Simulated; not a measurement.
# Simulated STM of Ag(100)-(2x1)-Bi surface alloy, part 3 of 3

Wanted: filled- and empty-state images of Ag(100)-(2x1)-Bi surface alloy.

Plane-wave DFT, LDA, built-in PAW (the session's first sound run).

So far, work function, upper face (eV): step 2 (relaxation) 4.16; step 3 (images and spectra) 4.17.

## (4) The same run with other settings

Level of this step: plane-wave DFT, LDA, built-in PAW; Tersoff-Hamann images.

A run with a changed input: it repeats the earlier run that gave the images with kpoints.mp_grid.grid from [10, 20, 1] to [3, 5, 1]; its output block differs too.

Contents of input.yaml:

```yaml
crystal:
  lattice:
    - [5.7841334701, 0.0, 0.0]
    - [0.0, 2.8920667351, 0.0]
    - [0.0, 0.0, 23.483]
  atoms:
    - { symbol: Ag, position: [0.25, 0.5, 0.3619639739] }
    - { symbol: Ag, position: [0.75, 0.5, 0.3619639739] }
    - { symbol: Ag, position: [0.0, 0.0, 0.4490482477] }
    - { symbol: Ag, position: [0.5, 0.0, 0.4490482477] }
    - { symbol: Ag, position: [0.2548824825, 0.5, 0.5315655603] }
    - { symbol: Ag, position: [0.7451175175, 0.5, 0.5315655603] }
    - { symbol: Ag, position: [0.0, 0.0, 0.6114001704] }
    - { symbol: Bi, position: [0.5, 0.0, 0.6312416955] }
kpoints:
  mp_grid: { grid: [3, 5, 1] }
hamiltonian:
  xc: lda
scf:
  occupations: { method: fermi_dirac, width: 0.05 }
  convergence: { dr2_threshold: 1.0e-09 }
  n_extra_bands: 18
efield:
  axis: 3
  dipole_correction: true
  ramp_position: 0.97
  ramp_width: 0.06
output:
  band_densities: [{ e_range: [-1.0, 0] }, { e_range: [0, 1.0] }]
  write_potential: true
  write_density: true
  volumetric_format: npy
```

The run is started by

```console
$ dft run input.yaml --threads 4 --pin off --max-ram 6144MiB --backend cpu --events-out ev --progress --plain --runs-dir out
```

Numbers of over 12 decimals in the logs are rounded to 6 here.

The program printed:

```text
[...]
Crystal: 8 atoms, lattice volume = 392.826 Å³
Basis set: ecut = 420 eV, 7669 PW (Γ)
Bands: 92, of which v1, the nominal top of the filled ones, is band 74 counted from 1 (73 counted from 0)
Symmetry: 4 space group operations
[...]
k-points: 6 of 15
[...]
SCF iter   1: F=—  HF=-64290.788405 eV  |F-HF|=—  |Δ(HF+E_count)|=         —  Δρ=7.04e-3  dr2=2.63e-1  ethr=1.77e-3  p=0.018 e·Å  D=8.22e-3 V/Å  ΔV_dip=-0.19 eV  dr2_dipole=4.82e-2  V_vac-E_F(+/−)=4.25/4.45 eV  ⟨swp⟩=7.8  Hψ=2381  notcnv=0  defer=25
[...]
SCF iter  13: F=-64290.741391 eV  HF=-64290.741391 eV  |F-HF|=1.46e-11  |Δ(HF+E_count)|=  5.24e-10  Δρ=1.47e-7  dr2=1.43e-10  ethr=1.00e-12  p=0.049 e·Å  D=2.24e-2 V/Å  ΔV_dip=-0.53 eV  dr2_dipole=4.64e-11  V_vac-E_F(+/−)=4.11/4.63 eV  ⟨swp⟩=14.8  Hψ=2276  notcnv=0
SCF 1 converged in 13 iterations: F = -64290.741391 eV  dr2 = 1.43e-10
[...]
SCF converged after 13 iterations
Free energy (F): -64290.741391 eV
[...]
Internal energy: -64290.712791 eV  (E = F + TS)
E sigma→0 (E₀):  -64290.727091 eV
Entropy (-TS):   -0.028600 eV (-3.575 meV/atom)
Fermi energy:    3.442753 eV
Dipole field:    D = 0.022371 V/Å  (p = 0.048564 e·Å, saw-weighted, corrected)
Work function:   Φ+ = 4.1087 eV   Φ− = 4.6340 eV
[...]
--- Band table (eV; the first three rows and the last of 6) ---
  k-point 0: bands = [... 70 lower, 0.4713, 0.7582, 1.1331, 1.3127, 2.7851, 3.4271, 3.8698, 4.0301, ... 14 higher]
  k-point 1: bands = [... 70 lower, 0.4842, 1.4580, 2.1370, 2.2789, 3.7935, 4.2330, 5.0447, 5.1880, ... 14 higher]
  k-point 2: bands = [... 70 lower, 1.0263, 2.0149, 2.8250, 3.9617, 4.2399, 5.6237, 5.7106, 5.8217, ... 14 higher]
  k-point 5: bands = [... 70 lower, 1.4168, 1.9481, 2.8628, 3.5860, 4.7259, 5.2731, 5.5852, 6.1980, ... 14 higher]
--- Band densities, each state counted as filled ---
  window                                       electrons  max residual (eV)  cut levels
  e_range: [-1, 0]                              2.133333             2.9e-6           0
  e_range: [0, 1]                               2.133333             3.3e-4           0
```

Run time: 8.4 s. Hardware: 4 threads of Intel Xeon Platinum 8259CL at 2.50GHz (Skylake/Cascade Lake), shared host; peak memory 1.1 GiB; 31 s of CPU time.

```csv
quantity,this run,earlier run,difference
"work function, upper face (eV)",4.109,4.167,-0.059
"work function, lower face (eV)",4.634,4.612,0.022
dipole along the normal (e·Å),0.04856,0.04108,0.0075
decay constant at -1 V (Å⁻¹),1.179,1.204,-0.025
"corrugation at -1 V, setpoint from 3.5 Å (Å)",0.6274,0.6389,-0.012
decay constant at +1 V (Å⁻¹),0.9880,1.021,-0.033
"corrugation at +1 V, setpoint from 3.5 Å (Å)",0.3330,0.2668,0.066
```

What moves beyond 0.01 in its unit (for the dipole 0.5 % and 5e-5 e·Å, for corrugations under 0.1 Å a tenth of their size): dipole along the normal (+0.00748 e·Å), corrugation at +1 V, setpoint from 3.5 Å (+0.0662 Å), work function, upper face (-0.0586 eV), decay constant at +1 V (-0.0329 Å⁻¹) and decay constant at -1 V (-0.0249 Å⁻¹), among others.

The change shows in the results, which are not taken further.

## (5) The same run with other settings

This step: plane-wave DFT, LDA, built-in PAW; Tersoff-Hamann images, but for the change named below.

Another changed input: it repeats the earlier run that gave the images with scf.convergence.dr2_threshold from 1e-09 to 0.0001, hamiltonian.xc from lda to revpbe and basis.ecutrho_ratio to 12; its output block differs too.

Edit input.yaml of step 4 so:

```diff
@@ -15,8 +15,8 @@
 kpoints:
-  mp_grid: { grid: [3, 5, 1] }
+  mp_grid: { grid: [10, 20, 1] }
 hamiltonian:
-  xc: lda
+  xc: revpbe
 scf:
   occupations: { method: fermi_dirac, width: 0.05 }
-  convergence: { dr2_threshold: 1.0e-09 }
+  convergence: { dr2_threshold: 0.0001 }
   n_extra_bands: 18
@@ -32 +32,3 @@
   volumetric_format: npy
+basis:
+  ecutrho_ratio: 12
```

The program printed:

```text
[...]
Crystal: 8 atoms, lattice volume = 392.826 Å³
Basis set: ecut = 420 eV, 7669 PW (Γ)
Bands: 92, of which v1, the nominal top of the filled ones, is band 74 counted from 1 (73 counted from 0)
Symmetry: 4 space group operations
[...]
k-points: 66 of 200
[...]
SCF iter   1: F=—  HF=-65579.451701 eV  |F-HF|=—  |Δ(HF+E_count)|=         —  Δρ=2.88e-3  dr2=6.18e-2  ethr=1.77e-3  p=0.018 e·Å  D=8.22e-3 V/Å  ΔV_dip=-0.19 eV  dr2_dipole=7.22e-3  V_vac-E_F(+/−)=3.87/4.06 eV  ⟨swp⟩=7.6  Hψ=25870  notcnv=0  defer=351
[...]
SCF iter   6: F=-65579.455082 eV  HF=-65579.455083 eV  |F-HF|=7.03e-7  |Δ(HF+E_count)|=   1.32e-7  Δρ=1.49e-5  dr2=1.16e-6  ethr=8.58e-9  p=0.029 e·Å  D=1.31e-2 V/Å  ΔV_dip=-0.31 eV  dr2_dipole=2.36e-7  V_vac-E_F(+/−)=3.70/4.01 eV  ⟨swp⟩=13.0  Hψ=27078  notcnv=0
SCF 1 converged in 6 iterations: F = -65579.455082 eV  dr2 = 1.16e-6
[...]
SCF converged after 6 iterations
Free energy (F): -65579.455082 eV
[...]
Internal energy: -65579.440646 eV  (E = F + TS)
E sigma→0 (E₀):  -65579.447864 eV
Entropy (-TS):   -0.014436 eV (-1.804 meV/atom)
Fermi energy:    3.926921 eV
Dipole field:    D = 0.013605 V/Å  (p = 0.029535 e·Å, saw-weighted, corrected)
Work function:   Φ+ = 3.6966 eV   Φ− = 4.0160 eV
[...]
--- Band table (eV; the first three rows and the last of 66) ---
  k-point 0: bands = [... 70 lower, 0.8698, 1.2946, 1.7065, 1.9213, 3.3324, 3.9564, 4.4274, 4.6376, ... 14 higher]
  k-point 1: bands = [... 70 lower, 0.8582, 1.3650, 1.8169, 1.9994, 3.4095, 4.0266, 4.5124, 4.7246, ... 14 higher]
  k-point 2: bands = [... 70 lower, 0.8825, 1.5350, 2.0777, 2.1960, 3.6270, 4.2186, 4.7540, 4.9789, ... 14 higher]
  k-point 65: bands = [... 70 lower, 3.6883, 4.0920, 4.1156, 4.6165, 5.1821, 5.1912, 5.5315, 6.4212, ... 14 higher]
--- Band densities, each state counted as filled ---
  window                                       electrons  max residual (eV)  cut levels
  e_range: [-1, 0]                              2.390000             1.7e-4           0
  e_range: [0, 1]                               2.800000             4.7e-4           0
```

Run time: 65 s. Hardware: 4 threads; peak memory 3.1 GiB; 4.3 min of CPU time.

```csv
quantity,this run,earlier run,difference
"work function, upper face (eV)",3.697,4.167,-0.47
"work function, lower face (eV)",4.016,4.612,-0.60
dipole along the normal (e·Å),0.02954,0.04108,-0.012
decay constant at -1 V (Å⁻¹),1.123,1.204,-0.081
"corrugation at -1 V, setpoint from 3.5 Å (Å)",0.6850,0.6389,0.046
decay constant at +1 V (Å⁻¹),0.9118,1.021,-0.11
"corrugation at +1 V, setpoint from 3.5 Å (Å)",0.2926,0.2668,0.026
```

What moves beyond 0.01 in its unit (for the dipole 0.5 % and 5e-5 e·Å, for corrugations under 0.1 Å a tenth of their size): work function, lower face (-0.596 eV), dipole along the normal (-0.0115 e·Å), work function, upper face (-0.471 eV), decay constant at +1 V (-0.109 Å⁻¹) and decay constant at -1 V (-0.0808 Å⁻¹), among others.

The change shows in the results, which are not taken further.

## (6) Summary of results

| Quantity | Value |
| --- | --- |
| work function | 4.17 eV |
| filled states, sample bias -0.3 V, setpoint the mean density at 3.5 Å | corrugation 0.70 Å, highest over Bi |
| filled states, sample bias -1 V, setpoint the mean density at 3.5 Å | corrugation 0.64 Å, highest over Bi |
| filled states, sample bias -2 V, setpoint the mean density at 3.5 Å | corrugation 0.61 Å, highest over Bi |
| empty states, sample bias +0.3 V, setpoint the mean density at 3.5 Å | corrugation 0.33 Å, highest over Bi |
| empty states, sample bias +1 V, setpoint the mean density at 3.5 Å | corrugation 0.27 Å, highest over Bi |
| empty states, sample bias +2 V, setpoint the mean density at 3.5 Å | corrugation 0.21 Å, highest over Bi |

What this shows: The bright spots lie over Bi in the filled states and over Bi in the empty states, with corrugations from 0.21 to 0.70 Å. Between 3 and 5 Å the density falls as exp(−2κz) with κ from 0.93 to 1.23 Å⁻¹, so the current drops by a factor of 6.5 to 12 per ångström. The Tersoff-Hamann model takes an s-wave tip and leaves out forces between tip and sample. The in-plane cell was held at the value typed in, not relaxed. Spin-orbit coupling is left out, which matters for the bands of elements this heavy.

[Logs are printed without paths, hosts, clocks, repeated set-up lines and the standing remarks that a program may print on its own settings, such as how far it seeks lower states.]

[Hosts, paths, dates, database ids (printed as entryN), source tags and the programs' standing remarks are cut or masked in the printed files.]
